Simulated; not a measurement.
# Hf(0001) / 4.5 Å / 1 layer Zr(0001) / 5.5 Å / Hf(0001): current against voltage, part 2 of 2

How does Hf(0001) / 4.5 Å / 1 layer Zr(0001) / 5.5 Å / Hf(0001) conduct as the bias rises, and where does the voltage fall?

unnamed code; plane-wave DFT, PBE, PAW files; density and current solved under bias between two reservoirs (Landauer), atoms on ideal sites; PAW set soft_1.

So far. Step 2 (With a voltage probe of 25 meV): The biased cycles converged, and the potential of a lead differs from one period to the next by at most 88 meV, more than the few hundredths of an eV wanted.

### 3. Coherent transport alone

The probe is taken away, which leaves coherent transport: elastic scattering and the film's resonances stay, the loss of phase and energy in the film goes, and states bound in the film are filled by rule, by the side they lie on.

input.yaml reads:

```yaml
crystal:
  lattice:
    - [3.1967, 0.0, 0.0]
    - [-1.59835, 2.7684234083, 0.0]
    - [0.0, 0.0, 69.5202]
  atoms:
    - { symbol: Hf, position: [0.3333333333, 0.6666666667, 0.1006901591] }
    - { symbol: Hf, position: [0.6666666667, 0.3333333333, 0.1370666367] }
    - { symbol: Hf, position: [0.3333333333, 0.6666666667, 0.1734431144] }
    - { symbol: Hf, position: [0.6666666667, 0.3333333333, 0.209819592] }
    - { symbol: Hf, position: [0.3333333333, 0.6666666667, 0.2461960696] }
    - { symbol: Hf, position: [0.6666666667, 0.3333333333, 0.2825725473] }
    - { symbol: Hf, position: [0.3333333333, 0.6666666667, 0.3189490249] }
    - { symbol: Hf, position: [0.6666666667, 0.3333333333, 0.3553255025] }
    - { symbol: Hf, position: [0.3333333333, 0.6666666667, 0.3917019801] }
    - { symbol: Hf, position: [0.6666666667, 0.3333333333, 0.4280784578] }
    - { symbol: Zr, position: [0.3333333333, 0.6666666667, 0.4928078458] }
    - { symbol: Hf, position: [0.6666666667, 0.3333333333, 0.5719215422] }
    - { symbol: Hf, position: [0.3333333333, 0.6666666667, 0.6082980199] }
    - { symbol: Hf, position: [0.6666666667, 0.3333333333, 0.6446744975] }
    - { symbol: Hf, position: [0.3333333333, 0.6666666667, 0.6810509751] }
    - { symbol: Hf, position: [0.6666666667, 0.3333333333, 0.7174274527] }
    - { symbol: Hf, position: [0.3333333333, 0.6666666667, 0.7538039304] }
    - { symbol: Hf, position: [0.6666666667, 0.3333333333, 0.790180408] }
    - { symbol: Hf, position: [0.3333333333, 0.6666666667, 0.8265568856] }
    - { symbol: Hf, position: [0.6666666667, 0.3333333333, 0.8629333633] }
    - { symbol: Hf, position: [0.3333333333, 0.6666666667, 0.8993098409] }
kpoints:
  mp_grid: { grid: [7, 7, 1] }
hamiltonian:
  xc: pbe
  pseudopotentials: { kind: paw, paw: { folder: soft_1 } }
scf:
  occupations: { method: fermi_dirac, width: 0.1 }
  max_iter: 80
output:
  current_voltage:
    leads: [[4, 6], [15, 17]]
    bias: [0.5]
    kmesh: [14, 14]
    de: 0.036
    electrode_ends: [9, 11]
  write_potential: true
  write_density: true
  volumetric_format: npy
```

Command:

```sh
$ dft run input.yaml --threads 4 --pin off --max-ram 15360MiB --backend cpu --events-out ev --progress --plain --runs-dir out
```

Numbers of over 12 decimals in the logs are rounded to 6 here.

What it wrote:

```text
[...]
Crystal: 21 atoms, lattice volume = 615.241 Å³
Basis set: ecut = 420 eV, 12149 PW (Γ)
Bands: 320, of which v1, the nominal top of the filled ones, is band 266 counted from 1 (265 counted from 0)
Symmetry: 6 space group operations
[...]
k-points: 8 of 49 (time reversal used)
[...]
SCF iter   1: F=—  HF=-318629.811509 eV  |F-HF|=—  |Δ(HF+E_count)|=         —  Δρ=3.97e-2  dr2=5.51e2  ethr=3.10e-3  ⟨swp⟩=6.9  Hψ=8176  notcnv=0  defer=46
[...]
SCF iter  14: F=-318622.844417 eV  HF=-318622.844417 eV  |F-HF|=1.13e-8  |Δ(HF+E_count)|=   2.38e-8  Δρ=8.82e-7  dr2=9.64e-9  ethr=1.88e-11  ⟨swp⟩=24.4  Hψ=15444  notcnv=0
SCF 1 converged in 14 iterations: F = -318622.844417 eV  dr2 = 9.64e-9
[...]
bias +0 V, iteration  1: dr2 1.85e-1 eV, mean Fermi level 12.8047 eV
bias +0 V, iteration  2: dr2 5.91e-3 eV, mean Fermi level 12.8042 eV
bias +0 V, iteration  3: dr2 1.58e-3 eV, mean Fermi level 12.8046 eV
bias +0 V, iteration  4: dr2 7.58e-5 eV, mean Fermi level 12.8054 eV
bias +0 V, iteration  5: dr2 9.56e-6 eV, mean Fermi level 12.8054 eV
bias +0 V, iteration  6: dr2 1.12e-6 eV, mean Fermi level 12.8055 eV
bias +0 V, iteration  7: dr2 2.91e-7 eV, mean Fermi level 12.8056 eV
bias +0 V, iteration  8: dr2 4.59e-8 eV, mean Fermi level 12.8056 eV
bias +0.5 V, iteration  1: dr2 4.86e2 eV, mean Fermi level 12.7712 eV
bias +0.5 V, iteration  2: dr2 3.56e1 eV, mean Fermi level 12.7945 eV
bias +0.5 V, iteration  3: dr2 6.03e0 eV, mean Fermi level 12.8021 eV
bias +0.5 V, iteration  4: dr2 1.44e-1 eV, mean Fermi level 12.8026 eV
bias +0.5 V, iteration  5: dr2 4.54e-3 eV, mean Fermi level 12.8023 eV
bias +0.5 V, iteration  6: dr2 1.29e-3 eV, mean Fermi level 12.8025 eV
bias +0.5 V, iteration  7: dr2 3.87e-4 eV, mean Fermi level 12.8028 eV
bias +0.5 V, iteration  8: dr2 5.88e-5 eV, mean Fermi level 12.8028 eV
bias +0.5 V, iteration  9: dr2 2.63e-6 eV, mean Fermi level 12.8028 eV
bias +0.5 V, iteration 10: dr2 5.51e-7 eV, mean Fermi level 12.8028 eV
bias +0.5 V, iteration 11: dr2 7.69e-8 eV, mean Fermi level 12.8029 eV
transmission: 106 of 1008 steps passed
transmission: 206 of 1008 steps passed
[...]
transmission: 1008 of 1008 steps passed
[...]
SCF converged after 14 iterations
Free energy (F): -318622.844417 eV
[...]
Internal energy: -318622.050287 eV  (E = F + TS)
E sigma→0 (E₀):  -318622.447352 eV
Entropy (-TS):   -0.794130 eV (-37.816 meV/atom)
Fermi energy:    12.810939 eV
[...]
--- Band table (eV; the first three rows and the last of 8) ---
  k-point 0: bands = [... 262 lower, 13.7473, 13.7852, 13.7852, 13.7880, 13.7880, 13.7944, 13.7944, 13.7968, ... 50 higher]
  k-point 1: bands = [... 262 lower, 13.0698, 13.1559, 13.1653, 13.2470, 13.2489, 13.3611, 13.3704, 13.4144, ... 50 higher]
  k-point 2: bands = [... 262 lower, 12.2971, 12.4165, 12.6001, 12.7129, 12.7132, 12.8573, 13.0300, 13.1916, ... 50 higher]
  k-point 7: bands = [... 262 lower, 12.4403, 12.4670, 12.4730, 12.5046, 12.5349, 12.5900, 12.6581, 12.6783, ... 50 higher]
--- Current–voltage curve ---
[...]
electrodes : end at 29.76 and 39.76 Å
  density    : 390 bands, filled at a thermal energy of 1.000e-1 eV; current at 300 K
[...]
At 0 V the conductance is 2.1400e-6 S, 2.4181e13 S/m².
  At 0.5 V, more electrons lie in bound states, which couple to no lead and are filled by their side, than have moved since 0 V: before a thin film that holds them the field can be low. See output.current_voltage.electrode_ends.
```

It took 14 min on 4 threads of Arm Neoverse V1, shared host; peak memory 5.2 GiB; 51 min of CPU time.

This step gave:

| Item | Value |
| --- | --- |
| conductance at 0 V | 2.42e13 S/m² |
| conductance at 0 V per cell | 0.02762 G₀ |
| current at 0.5 V | 3.01e-7 A |
| voltage drop at 0.5 V | 0.4668 V |
| I/V at the lowest positive bias, per cell | 0.007760 G₀ |

Cell area 8.850 Å². The current through one cell, I by bias:

| bias (V) | current through one cell, I (nA) |
| --- | --- |
| 0.000 | 0 |
| 0.500 | 301 |

Curves for up to five of the biases; the window between the two Fermi levels is ±V/2. Transmission per spin, zone mean against energy, zero at the mean Fermi level; read off at these points:

| energy (eV) | 0 V | 0.5 V |
| --- | --- | --- |
| -0.540 | - | 0.0514 |
| -0.504 | - | 0.0306 |
| -0.432 | - | 0.00932 |
| -0.396 | - | 0.00988 |
| -0.324 | - | 0.0115 |
| -0.288 | 0.0111 | 0.00139 |
| -0.216 | 0.00765 | 1.2e-4 |
| -0.180 | 0.0129 | 8.2e-5 |
| -0.144 | 0.0147 | 6.5e-5 |
| -0.072 | 0.0166 | 0.0109 |
| -0.036 | 0.0236 | 0.00853 |
| 0.000 | 0.0304 | 0.00757 |
| 0.036 | 0.0316 | 0.00428 |
| 0.072 | 0.0254 | 0.0152 |
| 0.144 | 0.0154 | 0.00849 |
| 0.180 | 0.0174 | 0.00707 |
| 0.216 | 0.0446 | 0.00579 |
| 0.288 | 0.0356 | 0.00215 |
| 0.324 | - | 0.00196 |
| 0.396 | - | 0.00277 |
| 0.432 | - | 0.00873 |
| 0.504 | - | 0.0116 |
| 0.540 | - | 0.00717 |

The open channels of the leads at 0 V, zone mean by energy, zero at the Fermi level:

| energy (eV) | channels left | channels right |
| --- | --- | --- |
| -0.288 | 0.429 | 0.429 |
| -0.252 | 0.429 | 0.429 |
| -0.216 | 0.429 | 0.429 |
| -0.180 | 0.735 | 0.735 |
| -0.144 | 0.704 | 0.704 |
| -0.108 | 0.673 | 0.673 |
| -0.072 | 0.673 | 0.673 |
| -0.036 | 0.643 | 0.643 |
| 0.000 | 0.653 | 0.653 |
| 0.036 | 0.592 | 0.592 |
| 0.072 | 0.653 | 0.653 |
| 0.108 | 0.622 | 0.622 |
| 0.144 | 0.745 | 0.745 |
| 0.180 | 0.740 | 0.740 |
| 0.216 | 1.02 | 1.02 |
| 0.252 | 1.02 | 1.02 |
| 0.288 | 0.990 | 0.990 |

Table of Hartree potential energy less that at 0 V, planar mean, 0.5 V by z:

z (Å), Hartree potential energy less that at 0 V, planar mean, 0.5 V (eV) and a bar from the least value:
```
      0.0     -0.008 ###############
      2.5      0.130 #######################
      5.0      0.247 ##############################
      7.5      0.248 ##############################
     10.0      0.247 ##############################
     12.5      0.247 ##############################
     15.0      0.245 ##############################
     17.5      0.243 ##############################
     20.0      0.235 #############################
     22.5      0.230 #############################
     25.0      0.227 #############################
     27.5      0.200 ###########################
     30.0      0.194 ###########################
     32.5      0.139 ########################
     35.0      0.147 ########################
     37.5     -0.213 ##
     40.0     -0.200 ###
     42.5     -0.209 ###
     45.0     -0.231 #
     47.5     -0.234 #
     50.0     -0.236 #
     52.5     -0.246 
     55.0     -0.250 
     57.5     -0.253 
     60.0     -0.254 
     62.5     -0.252 
     65.0     -0.243 #
     67.5     -0.118 ########
```

The conductance at 0 V is 2.4e13 S/m², 0.65 % under the 2.4e13 S/m² of the last finished run.

### 4. What came out

```json
{"conductance at 0 V, with the probe": "2.4e13 S/m²", "current density at 0.5 V, with the probe": "9.26e12 A/m²", "voltage drop at 0.5 V, with the probe": "0.458 V"}
```

**Reading.** With the voltage probe the junction passes 9.3e12 A/m² at 0.5 V and has a conductance of 2.4e13 S/m² at 0 V. With 0.028 G0 per surface cell the junction is in the tunnelling regime. 91.5 % of the bias falls between the cuts in the two leads at 0.5 V, the rest at the reservoirs. The conductance at 0 V is 1.3 times I/V at 0.5 V: with the probe the transmission lists the coherent part alone, so this isn't traced here. The leads' potential fails to repeat by up to 88 meV, more than the few hundredths of an eV wanted. The program's estimate of what unresolved edges and levels may hide is 0.31 times the current at worst; it passes a fifth at 0.5 V, so those currents, and ratios taken from them, are uncertain by as much. On every other k-point the current with the probe differs by up to 43 % (at 0.5 V), so the mesh isn't converged. On every other k-point the current without the probe differs by up to 149 % (at 0.5 V), so these currents give the order of magnitude alone. With the voltage probe the current at 0.5 V is 2.73 times that of coherent transport alone; a probe lets electrons enter the film and leave at another wavevector and energy, and it also changes the film's filling under bias. Spin-orbit coupling is left out, which matters for Hf. Zr(0001) is compressed by 1.1 % in plane to fit Hf(0001).

[Logs are printed without paths, hosts, clocks, repeated set-up lines and the standing remarks that a program may print on its own settings, such as how far it seeks lower states.]

[Hosts, paths, dates, database ids (printed as entryN), source tags and the programs' standing remarks are cut or masked in the printed files.]
